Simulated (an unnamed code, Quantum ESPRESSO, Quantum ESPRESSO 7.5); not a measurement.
# Pt chain with one bond drawn out by 1.0 Å: ballistic transmission

How well does the junction conduct in the ballistic limit? It is: Pt chain with one bond drawn out by 1.0 Å.

Program: Quantum ESPRESSO 7.5. Level of theory: plane-wave DFT, PBE, GBRV ultrasoft pseudopotentials (cross-check by the unnamed code with PAW datasets). Results are calculated unless marked as measured.

## (1) The starting structure

The cell holds 14 atoms: 14 Pt. Cell: a = 7.500 Å, b = 7.500 Å, c = 34.600 Å, α = 90.0°, β = 90.0°, γ = 90.0°. Regions: left lead, 7 atoms (7 Pt); right lead, 7 atoms (7 Pt). Vacuum lies along a and b. The structure is stacked along c, and the current runs across the ab planes.

As a file:

```cif
data_structure
_symmetry_space_group_name_H-M 'P 1'
_symmetry_Int_Tables_number 1
_cell_length_a 7.5000
_cell_length_b 7.5000
_cell_length_c 34.6000
_cell_angle_alpha 90.000
_cell_angle_beta 90.000
_cell_angle_gamma 90.000
_cell_volume 1946.25
loop_
_atom_site_label
_atom_site_type_symbol
_atom_site_fract_x
_atom_site_fract_y
_atom_site_fract_z
_atom_site_occupancy
Pt1 Pt 0.50000 0.50000 0.00000 1
Pt2 Pt 0.50000 0.50000 0.06936 1
Pt3 Pt 0.50000 0.50000 0.13873 1
Pt4 Pt 0.50000 0.50000 0.20809 1
Pt5 Pt 0.50000 0.50000 0.27746 1
Pt6 Pt 0.50000 0.50000 0.34682 1
Pt7 Pt 0.50000 0.50000 0.41618 1
Pt8 Pt 0.50000 0.50000 0.51445 1
Pt9 Pt 0.50000 0.50000 0.58382 1
Pt10 Pt 0.50000 0.50000 0.65318 1
Pt11 Pt 0.50000 0.50000 0.72254 1
Pt12 Pt 0.50000 0.50000 0.79191 1
Pt13 Pt 0.50000 0.50000 0.86127 1
Pt14 Pt 0.50000 0.50000 0.93064 1
```

## (2) SCF with pw.x

One periodic cell holds a stretch of lead, the junction and more lead; the atoms stay as built.

scf.in reads:

```
&control
  prefix = 'scf'
  outdir = './out'
  pseudo_dir = './pseudo'
  calculation = 'scf'
  tprnfor = .true.
/
&system
  ibrav = 0
  nat = 14
  ntyp = 1
  ecutwfc = 34
  ecutrho = 170
  occupations = 'smearing'
  smearing = 'mv'
  degauss = 0.01
/
&electrons
  conv_thr = 1e-07
  mixing_beta = 0.25
  electron_maxstep = 120
  mixing_mode = 'local-TF'
/
ATOMIC_SPECIES
  Pt  195.0840  pt_pbe_v1.4.uspp.F.UPF
CELL_PARAMETERS angstrom
  7.50000000000000 0.00000000000000 0.00000000000000
  0.00000000000000 7.50000000000000 0.00000000000000
  0.00000000000000 0.00000000000000 34.60000000000000
ATOMIC_POSITIONS crystal
  Pt  0.500000000000 0.500000000000 0.000000000000
  Pt  0.500000000000 0.500000000000 0.069364161850
  Pt  0.500000000000 0.500000000000 0.138728323699
  Pt  0.500000000000 0.500000000000 0.208092485549
  Pt  0.500000000000 0.500000000000 0.277456647399
  Pt  0.500000000000 0.500000000000 0.346820809249
  Pt  0.500000000000 0.500000000000 0.416184971098
  Pt  0.500000000000 0.500000000000 0.514450867052
  Pt  0.500000000000 0.500000000000 0.583815028902
  Pt  0.500000000000 0.500000000000 0.653179190751
  Pt  0.500000000000 0.500000000000 0.722543352601
  Pt  0.500000000000 0.500000000000 0.791907514451
  Pt  0.500000000000 0.500000000000 0.861271676301
  Pt  0.500000000000 0.500000000000 0.930635838150
K_POINTS automatic
  1 1 3 0 0 0
```

On the command line:

```console
> OMP_NUM_THREADS=1 mpirun -n 4 pw.x -nk 1 -in scf.in > scf.out
```

The log of the run:

```text
Program PWSCF v.7.5 starts
[citation notice left out]

     Parallel version (MPI & OpenMP), running on       4 processor cores
     Number of MPI processes:                 4
     Threads/MPI process:                     1

     MPI processes distributed on     1 nodes
[...]
Current dimensions of program PWSCF are:
     Max number of different atomic species (ntypx) = 10
     Max number of k-points (npk) =  40000
     Max angular momentum in pseudopotentials (lmaxx) =  4
     Message from routine setup:
     using ibrav=0 with symmetry is DISCOURAGED, use correct ibrav instead

     R & G space division:  proc/nbgrp/npool/nimage =       4
     Subspace diagonalization in iterative solution of the eigenvalue problem:
     a serial algorithm will be used

     Parallelization info
     --------------------
     sticks:   dense  smooth     PW     G-vecs:    dense   smooth      PW
     Min         677     544    138               122895    87894   11172
     Max         678     545    139               122922    87909   11185
     Sum        2709    2177    553               491611   351603   44715

     Using Slab Decomposition

     bravais-lattice index     =            0
     lattice parameter (alat)  =      14.1729  a.u.
     unit-cell volume          =   13133.9460 (a.u.)^3
     number of atoms/cell      =           14
     number of atomic types    =            1
     number of electrons       =       224.00
     number of Kohn-Sham states=          134
     kinetic-energy cutoff     =      34.0000  Ry
     charge density cutoff     =     170.0000  Ry
     scf convergence threshold =      1.0E-07
     mixing beta               =       0.2500
     number of iterations used =            8  local-TF  mixing
     Exchange-correlation=  SLA  PW   PBX  PBC
                           (   1   4   3   4   0   0   0)

     celldm(1)=  14.172946  celldm(2)=   0.000000  celldm(3)=   0.000000
     celldm(4)=   0.000000  celldm(5)=   0.000000  celldm(6)=   0.000000

     crystal axes: (cart. coord. in units of alat)
               a(1) = (   1.000000   0.000000   0.000000 )
               a(2) = (   0.000000   1.000000   0.000000 )
               a(3) = (   0.000000   0.000000   4.613333 )

     reciprocal axes: (cart. coord. in units 2 pi/alat)
               b(1) = (  1.000000  0.000000  0.000000 )
               b(2) = (  0.000000  1.000000  0.000000 )
               b(3) = (  0.000000  0.000000  0.216763 )

     PseudoPot. # 1 for Pt read from file:
     ./pseudo/pt_pbe_v1.4.uspp.F.UPF
     Pseudo is Ultrasoft + core correction, Zval = 16.0
     Generated by new atomic code, or converted to UPF format
     Using radial grid of  985 points,  6 beta functions with:
                l(1) =   0
                l(2) =   0
                l(3) =   1
                l(4) =   1
                l(5) =   2
                l(6) =   2
     Q(r) pseudized with  8 coefficients,  rinner =    1.300   1.300   1.300
                                                       1.300   1.300

     atomic species   valence    mass     pseudopotential
     Pt               16.00   195.08400     Pt( 1.00)

      8 Sym. Ops. (no inversion) found

   Cartesian axes

     site n.     atom                  positions (alat units)
         1        Pt     tau(   1) = (   0.5000000   0.5000000   0.0000000  )
         2        Pt     tau(   2) = (   0.5000000   0.5000000   0.3200000  )
         3        Pt     tau(   3) = (   0.5000000   0.5000000   0.6400000  )
         4        Pt     tau(   4) = (   0.5000000   0.5000000   0.9600000  )
         5        Pt     tau(   5) = (   0.5000000   0.5000000   1.2800000  )
         6        Pt     tau(   6) = (   0.5000000   0.5000000   1.6000000  )
         7        Pt     tau(   7) = (   0.5000000   0.5000000   1.9200000  )
         8        Pt     tau(   8) = (   0.5000000   0.5000000   2.3733333  )
         9        Pt     tau(   9) = (   0.5000000   0.5000000   2.6933333  )
        10        Pt     tau(  10) = (   0.5000000   0.5000000   3.0133333  )
        11        Pt     tau(  11) = (   0.5000000   0.5000000   3.3333333  )
        12        Pt     tau(  12) = (   0.5000000   0.5000000   3.6533333  )
        13        Pt     tau(  13) = (   0.5000000   0.5000000   3.9733333  )
        14        Pt     tau(  14) = (   0.5000000   0.5000000   4.2933333  )

     number of k points=     2  Marzari-Vanderbilt smearing, width (Ry)=  0.0100
                       cart. coord. in units 2pi/alat
        k(    1) = (   0.0000000   0.0000000   0.0000000), wk =   0.6666667
        k(    2) = (   0.0000000   0.0000000   0.0722543), wk =   1.3333333

     Dense  grid:   491611 G-vectors     FFT dimensions: (  60,  60, 288)

     Smooth grid:   351603 G-vectors     FFT dimensions: (  54,  54, 243)

     Estimated max dynamical RAM per process >     604.17 MB

     Estimated total dynamical RAM >       2.36 GB

     Initial potential from superposition of free atoms

     starting charge     216.9998, renormalised to     224.0000

     negative rho (up, down):  2.787E+00 0.000E+00
     Starting wfcs are  168 randomized atomic wfcs

     total cpu time spent up to now is        4.4 secs

     per-process dynamical memory:   162.9 Mb

     Self-consistent Calculation

     iteration #  1     ecut=    34.00 Ry     beta= 0.25
     Davidson diagonalization with overlap
     ethr =  1.00E-02,  avg # of iterations =  2.0

     negative rho (up, down):  3.033E+00 0.000E+00

     total cpu time spent up to now is       15.6 secs

     total energy              =   -2949.64331768 Ry
     estimated scf accuracy    <      28.93976861 Ry

     iteration #  2     ecut=    34.00 Ry     beta= 0.25
[...]
negative rho (up, down):  3.618E+00 0.000E+00

[...]
total energy              =   -2944.91290576 Ry
     estimated scf accuracy    <      14.32486385 Ry

     iteration #  3     ecut=    34.00 Ry     beta= 0.25
[...]
negative rho (up, down):  3.613E+00 0.000E+00

[...]
total energy              =   -2946.98343508 Ry
     estimated scf accuracy    <       0.98644814 Ry

     iteration #  4     ecut=    34.00 Ry     beta= 0.25
[...]
negative rho (up, down):  3.509E+00 0.000E+00

[...]
total energy              =   -2946.98018148 Ry
     estimated scf accuracy    <       0.32898826 Ry

     iteration #  5     ecut=    34.00 Ry     beta= 0.25
[...]
negative rho (up, down):  3.313E+00 0.000E+00

[...]
iteration #  7     ecut=    34.00 Ry     beta= 0.25
[...]
negative rho (up, down):  2.916E+00 0.000E+00

[...]
total energy              =   -2946.88460435 Ry
     estimated scf accuracy    <       0.04063626 Ry

     iteration #  8     ecut=    34.00 Ry     beta= 0.25
[...]
negative rho (up, down):  2.780E+00 0.000E+00

[...]
total energy              =   -2946.88347534 Ry
     estimated scf accuracy    <       0.00746572 Ry

     iteration #  9     ecut=    34.00 Ry     beta= 0.25
[...]
negative rho (up, down):  2.621E+00 0.000E+00

[...]
total energy              =   -2946.87992729 Ry
     estimated scf accuracy    <       0.00340909 Ry

     iteration # 10     ecut=    34.00 Ry     beta= 0.25
[...]
negative rho (up, down):  2.552E+00 0.000E+00

[...]
total energy              =   -2946.87895226 Ry
     estimated scf accuracy    <       0.00094841 Ry

     iteration # 11     ecut=    34.00 Ry     beta= 0.25
[...]
negative rho (up, down):  2.529E+00 0.000E+00

[...]
total energy              =   -2946.87858685 Ry
     estimated scf accuracy    <       0.00032743 Ry

     iteration # 12     ecut=    34.00 Ry     beta= 0.25
[...]
negative rho (up, down):  2.528E+00 0.000E+00

[...]
total energy              =   -2946.87855809 Ry
     estimated scf accuracy    <       0.00006101 Ry

     iteration # 13     ecut=    34.00 Ry     beta= 0.25
[...]
negative rho (up, down):  2.524E+00 0.000E+00

[...]
total energy              =   -2946.87844514 Ry
     estimated scf accuracy    <       0.00002107 Ry

     iteration # 14     ecut=    34.00 Ry     beta= 0.25
[...]
negative rho (up, down):  2.524E+00 0.000E+00

[...]
total energy              =   -2946.87844169 Ry
     estimated scf accuracy    <       0.00000551 Ry

     iteration # 15     ecut=    34.00 Ry     beta= 0.25
[...]
negative rho (up, down):  2.524E+00 0.000E+00

[...]
total energy              =   -2946.87844440 Ry
     estimated scf accuracy    <       0.00000083 Ry

     iteration # 16     ecut=    34.00 Ry     beta= 0.25
[...]
negative rho (up, down):  2.524E+00 0.000E+00

[...]
total energy              =   -2946.87844563 Ry
     estimated scf accuracy    <       0.00000024 Ry

     iteration # 17     ecut=    34.00 Ry     beta= 0.25
[...]
negative rho (up, down):  2.525E+00 0.000E+00

[...]
total energy              =   -2946.87844667 Ry
     estimated scf accuracy    <       0.00000014 Ry

     iteration # 18     ecut=    34.00 Ry     beta= 0.25
[...]
negative rho (up, down):  2.525E+00 0.000E+00

[...]
End of self-consistent calculation

          k = 0.0000 0.0000 0.0000 ( 43969 PWs)   bands (ev):

   -55.9510 -55.9454 -55.8773 -55.7201 -55.6347 -55.5270 -55.3979 -55.2838
   -55.1698 -55.0624 -54.8903 -54.8420 -54.5274 -54.5274 -54.5274 -54.5274
   -54.5083 -54.4986 -54.4664 -54.4664 -54.4664 -54.4664 -54.4496 -54.4496
   -54.4073 -54.4073 -54.4070 -54.4070 -54.3960 -54.3960 -54.3194 -54.3194
   -54.3150 -54.3150 -54.2409 -54.2409 -54.2406 -54.2406 -53.7359 -53.7359
   -53.7351 -53.7351  -9.5120  -9.2828  -8.9344  -8.3114  -7.7305  -6.8752
    -6.8752  -6.8323  -6.7833  -6.7833  -6.6270  -6.6270  -6.3191  -6.3191
    -6.1940  -6.0223  -6.0223  -5.6311  -5.6311  -5.2539  -5.2539  -5.0536
    -4.7451  -4.7451  -4.6816  -4.6224  -4.5885  -4.5400  -4.5355  -4.5255
    -4.5211  -4.4794  -4.4770  -4.4728  -4.3641  -4.3641  -4.3546  -4.3507
    -4.3353  -4.2779  -4.2743  -4.1782  -4.1751  -4.1667  -4.0531  -4.0502
    -3.9281  -3.9258  -3.9100  -3.8333  -3.8312  -3.7873  -3.7873  -3.7425
    -3.7314  -3.7299  -3.6496  -3.5930  -3.5916  -3.5330  -3.5319  -3.4903
    -3.4875  -3.4412  -3.4392  -3.4354  -3.4354  -3.3440  -3.2385  -3.0907
    -3.0599  -2.9440  -2.9324  -2.9324  -2.8256  -2.6935  -2.6935  -2.3932
    -2.3932  -1.9004  -1.6271   0.2639   0.3743   0.6510   0.6510   0.9207
     0.9207   1.0782   1.0782   1.6597   1.6597   1.8020

          k = 0.0000 0.0000 0.0723 ( 43958 PWs)   bands (ev):

   -55.9509 -55.9454 -55.8772 -55.7202 -55.6346 -55.5272 -55.3977 -55.2840
   -55.1697 -55.0625 -54.8903 -54.8420 -54.5274 -54.5274 -54.5274 -54.5274
   -54.5083 -54.4986 -54.4664 -54.4664 -54.4664 -54.4664 -54.4496 -54.4496
   -54.4073 -54.4073 -54.4070 -54.4070 -54.3960 -54.3960 -54.3194 -54.3194
   -54.3150 -54.3150 -54.2409 -54.2409 -54.2406 -54.2406 -53.7359 -53.7359
   -53.7351 -53.7351  -9.5090  -9.2943  -8.9116  -8.3557  -7.6536  -6.9576
    -6.8745  -6.8745  -6.7859  -6.7859  -6.6228  -6.6228  -6.3271  -6.3271
    -6.0241  -6.0075  -6.0075  -5.6550  -5.6550  -5.2730  -5.2189  -5.2189
    -4.7966  -4.7966  -4.6787  -4.6258  -4.5398  -4.5352  -4.5260  -4.5254
    -4.5216  -4.4766  -4.4724  -4.3719  -4.3556  -4.3516  -4.3031  -4.2972
    -4.2972  -4.2761  -4.2725  -4.1803  -4.1772  -4.1481  -4.0504  -4.0477
    -3.9865  -3.9319  -3.9295  -3.8709  -3.8709  -3.8291  -3.8272  -3.7521
    -3.7343  -3.7327  -3.6410  -3.5902  -3.5889  -3.5361  -3.5349  -3.4887
    -3.4860  -3.4414  -3.4395  -3.4081  -3.3353  -3.3353  -3.2750  -3.1028
    -3.0295  -3.0295  -2.9317  -2.8370  -2.8235  -2.6304  -2.6304  -2.4114
    -2.4114  -2.3376  -1.1048  -0.3731   0.6756   0.6756   0.8346   0.8346
     0.9780   1.2051   1.2051   1.4800   1.4801   1.5214

     the Fermi energy is    -3.0882 ev

!    total energy              =   -2946.87844774 Ry
     estimated scf accuracy    <       0.00000005 Ry
     smearing contrib. (-TS)   =       0.00088935 Ry
     internal energy E=F+TS    =   -2946.87933709 Ry

     The total energy is F=E-TS. E is the sum of the following terms:
     one-electron contribution =   -3395.96951898 Ry
     hartree contribution      =    1701.47913588 Ry
     xc contribution           =    -793.33261050 Ry
     ewald contribution        =    -459.05634349 Ry

     convergence has been achieved in  18 iterations

     negative rho (up, down):  2.525E+00 0.000E+00

     Forces acting on atoms (cartesian axes, Ry/au):

     atom    1 type  1   force =     0.00000000    0.00000000   -0.00474868
     atom    2 type  1   force =     0.00000000    0.00000000   -0.01201875
     atom    3 type  1   force =     0.00000000    0.00000000    0.00415407
     atom    4 type  1   force =     0.00000000    0.00000000    0.01446556
     atom    5 type  1   force =     0.00000000    0.00000000    0.01061468
     atom    6 type  1   force =     0.00000000    0.00000000   -0.00585819
     atom    7 type  1   force =     0.00000000    0.00000000   -0.00884213
     atom    8 type  1   force =     0.00000000    0.00000000    0.00883760
     atom    9 type  1   force =     0.00000000    0.00000000    0.00586188
     atom   10 type  1   force =     0.00000000    0.00000000   -0.01061057
     atom   11 type  1   force =     0.00000000    0.00000000   -0.01446895
     atom   12 type  1   force =     0.00000000    0.00000000   -0.00415253
     atom   13 type  1   force =     0.00000000    0.00000000    0.01202343
     atom   14 type  1   force =     0.00000000    0.00000000    0.00474260

     Total force =     0.035176     Total SCF correction =     0.000621

[...]
=------------------------------------------------------------------------------=
   JOB DONE.
=------------------------------------------------------------------------------=
```

Wall time 3.1 min (4 MPI ranks of Arm Neoverse V1, shared host); peak memory 2.3 GiB.

Read from the output:

- free energy: -40094.3238 eV
- Fermi energy: -3.088 eV

The program's own clock; routines nest. Time by routine:

```csv
routine,wall time (s),calls
PWSCF,186.9,1
electrons,180.4,1
c_bands,135.9,18
cegterg,134,36
h_psi,79.09,154
fftw,64.71,26470
vloc_psi,56.13,154
sum_band,24.56,18
calbec,17.51,198
mix_rho,12.07,18
h_psi:calbec,11.4,154
add_vuspsi,11.38,154
s_psi,11.33,154
ffts,8.13,2128
```

The run needed 18 iterations to bring the estimated error under 1e-07 Ry; the largest force on any atom, held or free, is 0.37 eV/Å.

(Continued in part 2 of 4.)

[Logs are printed without paths, hosts, clocks, repeated set-up lines and the standing remarks that a program may print on its own settings, such as how far it seeks lower states.]

[Hosts, paths, dates, database ids (printed as entryN), source tags and the programs' standing remarks are cut or masked in the printed files.]

[Maps of the electrostatic potential energy from the unnamed code leave out the sawtooth potential of an applied field or a dipole correction, so their vacuum need not be flat; planar profiles and work functions include it.]
